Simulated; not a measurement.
Records of electronic-structure calculations.

```
Pb(100) / 4.0 Å vacuum / Li(100) under bias
1.0
     3.50074    0.00000    0.00000
     0.00000    3.50074    0.00000
     0.00000    0.00000   63.21440
Pb Li
10 14
Direct
  0.00000 0.00000 0.11073
  0.50000 0.50000 0.14989
  0.00000 0.00000 0.18905
  0.50000 0.50000 0.22821
  0.00000 0.00000 0.26737
  0.50000 0.50000 0.30653
  0.00000 0.00000 0.34569
  0.50000 0.50000 0.38485
  0.00000 0.00000 0.42400
  0.50000 0.50000 0.46316
  0.50000 0.50000 0.52644
  0.00000 0.00000 0.55435
  0.50000 0.50000 0.58226
  0.00000 0.00000 0.61017
  0.50000 0.50000 0.63808
  0.00000 0.00000 0.66599
  0.50000 0.50000 0.69390
  0.00000 0.00000 0.72181
  0.50000 0.50000 0.74972
  0.00000 0.00000 0.77763
  0.50000 0.50000 0.80554
  0.00000 0.00000 0.83345
  0.50000 0.50000 0.86136
  0.00000 0.00000 0.88927
# method: plane-wave DFT, PBE, PAW files; density and current solved under bias between two reservoirs (Landauer), atoms on ideal sites; PAW set soft_1 (and 1 further level or step)
# program: unnamed code
# settings of one run: cutoff 420 eV, 6×6×1 k-mesh, Fermi-Dirac occupations, smearing width 0.1 eV, left face Pb(100), right face Li(100), gap 4 A, plane to plane, PAW set soft 1
# cost: 1 run, 17 min in all on 4 threads of Arm Neoverse V1, shared host (the runs of this entry)
# notes: The program’s warnings: xc potential rough in thin density. On every other k-point the current differs by up to 6.8 % (at 1 V), a sign, though no proof, that the mesh serves. Spin-orbit coupling is left out, which matters for Pb.
# conductance at 0 V: 2.8e14 S/m²
# current density at -1 V: -2.78e14 A/m²
# current density at -0.5 V: -1.41e14 A/m²
# current density at 0.5 V: 1.40e14 A/m²
# current density at 1 V: 2.60e14 A/m²
# voltage drop at 1 V: 0.820 V
```

[Logs are printed without paths, hosts, clocks, repeated set-up lines and the standing remarks that a program may print on its own settings, such as how far it seeks lower states.]

[Hosts, paths, dates, database ids (printed as entryN), source tags and the programs' standing remarks are cut or masked in the printed files.]
